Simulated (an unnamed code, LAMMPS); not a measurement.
# A ladder of settings on aqueous Rb+ and HSO4-, 2.0 mol of salt per kg of water at 360 K (182 atoms), part 3 of 3

Aim: see how far forces, energy, pressure and gap of aqueous Rb+ and HSO4-, 2.0 mol of salt per kg of water at 360 K (182 atoms) move when the settings change, and what each change costs. A setting counts as converged where the r.m.s. difference of forces stays under 1 % of the r.m.s. force.

unnamed code; Kohn-Sham DFT, PBE+D3(BJ), PAW (set soft_2), plane waves.

The cell: 64 O, 2 S, 114 H and 2 Rb. The network of contacts between molecules at the start is that of the classical potential that made the cell. The concentration wasn't checked against solubility and may exceed it. The density was typed from a rule of thumb and may lie off the real one at this temperature. Only the Γ point is sampled in the main run, in a cell whose shortest periodic width is 12 Å.

So far. Step 9 (Cutoff 200 eV): Forces differ from the reference by 586 meV/Å r.m.s., 95 % of their size, far over a tolerance of 1 %; the energy by +2391 meV/atom, the pressure by -3.1 GPa and the gap by -0.41 eV. The setting is coarser than the default on purpose. Step 10 (Other settings): The program set the tetrahedra aside and kept another filling, so they aren't tested. Forces differ from the reference by 172 meV/Å r.m.s., 28 % of their size; the pressure by -0.64 GPa and the gap by +0.21 eV.

## Step 12: The reference in detail

The comparisons rest on this run, so its electronic structure is set out here.

Neighbours are counted within 1.21 Å (H-O), 3.35 Å (O-Rb), 2.02 Å (O-S).

Length of the force by element and coordination:

```csv
element,coordination,atoms,mean length of the force (eV/Å),spread,least,most
H,all,114,1.03,0.399,0.170,2.93
O,all,64,0.818,0.437,0.0685,2.29
O,1,5,1.25,0.469,0.551,1.71
O,2,48,0.772,0.437,0.0685,2.29
O,3,10,0.824,0.302,0.415,1.60
O,4,1,0.812,0,0.812,0.812
Rb,all,2,0.545,0.147,0.398,0.692
Rb,6,1,0.398,0,0.398,0.398
Rb,7,1,0.692,0,0.692,0.692
S,all,2,2.79,0.448,2.34,3.24
```

Intrinsic-atomic-orbital charges by element and coordination:

```csv
element,coordination,atoms,mean charge (e),spread,least,most
H,all,114,0.379,0.0108,0.351,0.415
O,all,64,-0.778,0.0418,-0.891,-0.695
O,1,5,-0.852,0.0189,-0.870,-0.818
O,2,48,-0.765,0.0334,-0.863,-0.695
O,3,10,-0.792,0.0251,-0.829,-0.753
O,4,1,-0.891,0,-0.891,-0.891
Rb,all,2,0.858,2.0e-4,0.858,0.859
Rb,6,1,0.858,0,0.858,0.858
Rb,7,1,0.859,0,0.859,0.859
S,all,2,2.44,7.0e-4,2.44,2.44
```

States in the cell by windows of 1 eV, zero at the Fermi level; the larger projections on atomic orbitals stand beside the total:

```csv
from (eV),to (eV),total,O p,H s,O s
-18,-14,0.0,0.0,0.0,0.0
-14,-13,1.9,0.9,0.2,0.5
-13,-12,2.1,0.9,0.2,0.6
-12,-11,2.4,1.5,0.4,0.1
-11,-10,11.8,7.0,2.3,0.6
-10,-9,53.9,29.8,12.1,0.6
-9,-8,58.1,40.1,15.4,1.0
-8,-7,15.3,11.0,3.2,0.6
-7,-6,23.7,19.4,1.9,1.9
-6,-5,49.7,41.3,3.3,4.1
-5,-4,50.9,44.7,2.0,3.3
-4,-3,69.1,66.7,0.6,1.0
-3,-2,53.3,52.3,0.3,0.2
-2,-1,3.7,3.6,0.0,0.0
-1,1,0.0,0.0,0.0,0.0
1,2,1.3,0.1,0.7,0.3
2,3,1.4,0.1,0.7,0.3
3,4,14.6,1.9,7.0,2.2
4,5,24.2,3.2,10.8,3.0
```

Between -26 and -18 eV lie 128 more states.

The levels nearest the highest filled one (over half full), pooled over k-points and spins:

```csv
level less the highest filled one (eV),occupation
-0.341,2
-0.312,2
-0.258,2
-0.220,2
-0.122,2
0,2
3.83,0
4.95,0
5.02,0
5.08,0
5.31,0
5.35,0
```

Electrostatic potential energy in the bc plane at fractional x = 0.199, with atoms of H and O and Rb within 0.2 Å of it. With pseudopotentials it is smooth inside the atoms' cores, unlike the true potential.

Ten even steps from '0' (-38 eV) to '9' (6 eV), each cell a mean:
```
99987336999995003999730003799999999
99995001899996104999710002789999999
99998435999999889999852125899999999
99999999999999999999988788999999999
99999999999998889999999999999999999
99987689999999889999999998999999999
99998889999999989999999962379999999
99999999999999999999999962245899988
89999989999999999988999998854886644
89998537999999999877899999999820026
99998416999999999877899999999830058
99997336999999999988999999999987789
99999668999999999999999999999999999
99999989999999998789999999999999999
99999735899999983038999999999999999
99999635899999986358999999888999999
99999634899999999899999998636899999
89998867999999999999998898200699888
48999999999999999999862589523785233
68999999999999999983113699999996355
99999999999999999982017999999999999
99999999999999999998789999999999999
99999999999999999999999899999999999
99988899999998678999875457899999999
```
Columns run along b (12.3 Å; values clipped at the 3rd and 97th percentile), rows up along c (12.3 Å). Atoms in or near the plane, at fractional coordinates: H at (0.18, 0.37), O at (0.42, 0.95), O at (0.17, 0.93), H at (0.92, 0.20), H at (0.64, 0.21), H at (0.17, 0.57), O at (0.90, 0.58), Rb at (0.66, 0.94).

Valence density in the bc plane at fractional x = 0.199, with atoms of H and O and Rb within 0.2 Å of it. It is the smooth field of the valence electrons, not physical close to the nuclei.

Values in e/Å³, 13 rows by 16 columns, each cell a mean:
```
0.0 0.3 3.0 2.1 0.1 0.2 3.4 2.6 0.2 0.7 1.8 1.5 0.2 0.0 0.0 0.0
0.0 0.2 1.5 1.0 0.1 0.1 0.6 0.4 0.1 0.3 1.1 0.7 0.1 0.0 0.0 0.0
0.0 0.1 0.1 0.0 0.0 0.0 0.2 0.2 0.0 0.0 0.1 0.2 0.1 0.0 0.0 0.0
0.0 0.1 0.2 0.1 0.0 0.0 0.3 0.5 0.1 0.0 0.3 2.2 1.2 0.1 0.0 0.0
0.1 0.0 0.1 0.1 0.0 0.0 0.1 0.1 0.1 0.1 0.2 1.0 0.9 0.4 1.2 0.7
0.1 0.1 0.9 0.6 0.0 0.0 0.0 0.1 0.3 0.2 0.0 0.0 0.1 0.9 4.8 1.2
0.0 0.2 1.6 0.9 0.1 0.0 0.0 0.1 0.1 0.0 0.0 0.0 0.0 0.1 0.4 0.2
0.0 0.0 0.3 0.3 0.0 0.0 0.1 1.1 1.1 0.1 0.0 0.0 0.0 0.0 0.0 0.0
0.0 0.1 0.8 1.0 0.1 0.0 0.1 1.1 1.1 0.1 0.0 0.1 0.5 0.2 0.0 0.0
0.5 0.2 0.7 1.0 0.1 0.0 0.0 0.1 0.1 0.2 0.2 0.5 3.5 1.2 0.2 0.7
1.0 0.1 0.1 0.1 0.0 0.0 0.0 0.0 0.9 3.0 1.0 0.2 0.8 0.3 0.5 1.5
0.1 0.0 0.0 0.0 0.0 0.0 0.0 0.0 0.7 2.1 0.4 0.0 0.0 0.0 0.0 0.1
0.0 0.1 0.2 0.1 0.0 0.1 0.5 0.4 0.1 0.2 0.5 0.3 0.0 0.0 0.0 0.0
```
Columns run along b (12.3 Å), rows up along c (12.3 Å). Atoms in or near the plane, at fractional coordinates: H at (0.18, 0.37), O at (0.42, 0.95), O at (0.17, 0.93), H at (0.92, 0.20), H at (0.64, 0.21), H at (0.17, 0.57), O at (0.90, 0.58), Rb at (0.66, 0.94).

Mean intrinsic-atomic-orbital charges: H +0.38, O -0.78, Rb +0.86, S +2.44 e. The largest share in the top eV of filled states is O p (99 % of the projected weight), and in the lowest eV of empty states H s (59 % of the projected weight).

## Step 13: Distances and neighbours

These statistics describe the geometry on which the runs were made.

Density 1.24 g/cm³, 10.14 Å³ an atom.

g(r), total and by pair (bins of 0.2 Å):

```csv
r (Å),total,H-H,H-O,H-Rb,H-S,O-O,O-Rb
0.90,2.71,0.00,6.15,0.00,0.00,0.00,0.00
1.10,2.37,0.00,5.35,0.00,0.00,0.00,0.00
1.30,0.00,0.00,0.00,0.00,0.00,0.00,0.00
1.50,0.28,0.00,0.34,0.00,0.00,0.00,0.00
1.70,1.53,2.62,1.05,0.00,0.00,0.00,0.00
1.90,0.55,0.22,1.05,0.00,0.00,0.00,0.00
2.10,0.65,1.05,0.49,0.00,1.50,0.00,0.00
2.30,0.60,1.12,0.29,0.00,0.00,0.25,0.00
2.50,0.69,1.16,0.16,0.00,1.01,1.20,0.00
2.70,0.75,0.77,0.39,0.47,1.37,2.01,0.78
2.90,1.04,0.80,1.02,0.39,2.31,1.60,6.25
3.10,1.10,0.88,1.36,0.65,0.70,0.97,1.81
3.30,1.20,1.07,1.42,1.51,1.21,0.86,0.51
3.50,1.14,0.92,1.35,3.90,0.53,0.88,0.00
3.70,1.10,1.16,1.10,1.17,0.69,0.99,0.00
3.90,1.06,1.05,1.02,0.64,1.89,1.06,0.75
4.10,1.03,1.06,1.03,0.96,0.77,0.98,2.05
4.30,1.06,1.20,0.97,0.00,1.77,1.06,0.63
4.50,1.03,1.05,1.00,0.94,0.79,1.15,0.29
4.70,0.93,1.00,0.87,0.59,0.56,1.06,0.27
4.90,0.95,0.94,0.95,1.08,1.23,0.92,2.15
5.10,1.01,0.91,1.06,0.99,1.11,1.15,1.08
5.30,1.00,0.97,1.06,0.81,1.04,0.89,1.43
5.50,0.93,0.94,0.94,1.17,0.75,0.89,0.76
5.70,0.97,0.99,0.94,1.39,0.80,0.96,0.88
5.90,0.98,0.97,1.02,0.83,0.74,0.89,1.33
```

Bonds by pair of elements; cutoffs follow the first minimum of g(r), held within bounds set by covalent radii, and pairs that aren't listed don't count as bonded:

```csv
pair A-B,cutoff (Å),bonds,mean length (Å),spread (Å),shortest (Å),B about A,A about B
H-O,1.21,114,0.999,0.006,0.943,1,1.78
O-Rb,3.35,13,2.92,0.107,2.75,0.203,6.5
O-S,2.02,8,1.49,0.071,1.44,0.125,4
```

How many atoms have how many bonded neighbours:

```csv
element,mean,1,2,3,4,6,7
H,1,114,0,0,0,0,0
O,2.11,5,48,10,1,0,0
Rb,6.5,0,0,0,0,1,1
S,4,0,0,0,2,0,0
```

Hydrogen bonds between water molecules (O–O under 3.5 Å, H–O···O angle under 30°):

```csv
hydrogen bonds to other water,molecules
0,1
1,3
2,11
3,23
4,16
5,2
```

First shells of the ions:

```csv
ion,count,shell,mean number
Rb,2,water O within 3.8 A,6.5
```

With the cutoffs above, all H atoms have 1, 75 % of O atoms have 2, 50 % of Rb atoms have 6 and as many 7 and all S atoms have 4 bonded neighbours. The 56 water molecules hold 3 hydrogen bonds each to other water on average, with a mean O–O distance of 2.84 Å. Ion shells in this frame: Rb 6.5 (water O within 3.8 Å).

Local excerpt of 15 atoms (numbers count through the whole input) about H168, picked at random; x, y, z are measured from there.

```csv
atom,x,y,z,distance (Å),bonds,intrinsic-atomic-orbital charge (e),Fx,Fy,Fz (eV/Å)
H168,0.00,0.00,0.00,0.00,1,0.37,-0.67,0.34,0.50
O166,-0.37,0.92,0.14,1.00,2,-0.81,0.49,-0.03,-0.36
H167,-1.10,0.89,0.82,1.63,1,0.37,0.34,-0.32,-0.19
O79,-0.09,-1.78,-0.19,1.79,2,-0.73,-0.03,0.01,-0.47
H150,-0.59,0.79,-1.74,2.00,1,0.38,-0.68,-0.40,-0.17
H80,0.39,-1.89,-1.06,2.20,1,0.39,-0.25,-0.01,0.33
H81,-1.05,-2.04,-0.30,2.32,1,0.38,-0.04,-0.03,-0.16
H14,0.38,-2.35,1.21,2.67,1,0.38,0.37,0.08,-0.32
O148,-1.19,0.67,-2.53,2.88,2,-0.70,1.13,-0.62,-0.64
H93,-0.66,2.83,0.18,2.91,1,0.38,0.74,0.99,0.28
H149,-0.86,-0.08,-3.10,3.21,1,0.40,-0.17,0.87,0.81
O70,-2.19,1.29,2.00,3.23,2,-0.71,0.76,0.50,0.95
O178,1.17,-1.70,-2.69,3.39,2,-0.78,-0.21,-0.45,-0.17
H15,1.12,-2.02,2.63,3.50,1,0.37,-0.15,-0.54,-0.32
O13,0.86,-2.75,2.00,3.50,2,-0.73,-0.07,0.52,0.56
```

The column of bonds counts only the pairs H-O within 1.21 Å, O-Rb within 3.35 Å, O-S within 2.02 Å; other neighbours, such as metal atoms beside each other in a compound, aren't counted, and periodic images can show an atom twice.

## Step 14: Summary of results

```
free energy per atom                             : -255.4474 eV/atom
pressure                                         : -1.176 GPa
r.m.s. force component                           : 0.6196 eV/Å
gap (highest filled to lowest empty level) : 3.829 eV
wall time of the 8 DFT runs                      : 16 min
```

In words: Tightening the reference moves its forces by 1.4 % with a cutoff of 600 eV and 0.12 % with the k-mesh 2×2×2, so it isn't converged in the basis. Of the other numerical variants, cutoff 200 eV (95 %) lies over 1 %. Among the changes of functional, dispersion, potentials or spin set against this reference that can be judged, functional LDA (no dispersion) moves the forces most, by 196 meV/Å r.m.s. (32 %). Left aside here: hamiltonian.pseudopotentials.accuracy = "standard", hamiltonian.pseudopotentials.kind = "nc", hamiltonian.xc = "revpbe", scf.occupations.method = "tetrahedron_uncorrected" and scf.occupations.width removed (172 meV/Å).

Filled and empty levels are parted by 3.83 eV (at Γ alone); a semilocal functional tends to put such gaps too low. In a disordered cell it changes from sample to sample and from frame to frame. With the cutoffs above, all H atoms have 1, 75 % of O atoms have 2, 50 % of Rb atoms have 6 and as many 7 and all S atoms have 4 bonded neighbours. The 56 water molecules hold 3 hydrogen bonds each to other water on average, with a mean O–O distance of 2.84 Å.

Caveats: The force components of 0.62 eV/Å r.m.s. come partly from thermal motion and partly from the difference between the classical potential and DFT, above all in bond lengths inside molecules. The pressure of a single frame lacks the kinetic term.

Measured cost of this study's runs, whether or not they are used above (RbH57SO32, 182 atoms), on shared hosts:

| program | run | level | k-mesh | cutoff | hardware | wall time |
| --- | --- | --- | --- | --- | --- | --- |
| unnamed code | SCF and DOS | PBE+D3(BJ) | 1×1×1 | 420 eV | 4 threads of Arm Neoverse V1 | 49 s |
| unnamed code | SCF and DOS | PBE+D3(BJ) | 1×1×1 | 930 eV | 4 threads of Arm Neoverse V1 | 2.9 min |
| unnamed code | SCF and DOS | PBE+D3(BJ) | 2×2×2 | 420 eV | 4 threads of Arm Neoverse V1 | 6.4 min |
| unnamed code | SCF and DOS | LDA | 1×1×1 | 420 eV | 4 threads of Arm Neoverse V1 | 41 s |
| unnamed code | SCF and DOS | PBE+D3(BJ) | 1×1×1 | 600 eV | 4 threads of Arm Neoverse V1 | 62 s |
| unnamed code | SCF and DOS | PBEsol+D3(BJ) | 1×1×1 | 420 eV | 4 threads of Arm Neoverse V1 | 39 s |
| unnamed code | SCF and DOS (altered settings) | PBE+D3(BJ) | 1×1×1 | 200 eV | 4 threads of Arm Neoverse V1 | 19 s |
| unnamed code | SCF and DOS | revPBE+D3(BJ) | 1×1×1 | 1142.9 eV | 4 threads of Arm Neoverse V1 | 2.8 min |

[Logs are printed without paths, hosts, clocks, repeated set-up lines and the standing remarks that a program may print on its own settings, such as how far it seeks lower states.]

[Hosts, paths, dates, database ids (printed as entryN), source tags and the programs' standing remarks are cut or masked in the printed files.]
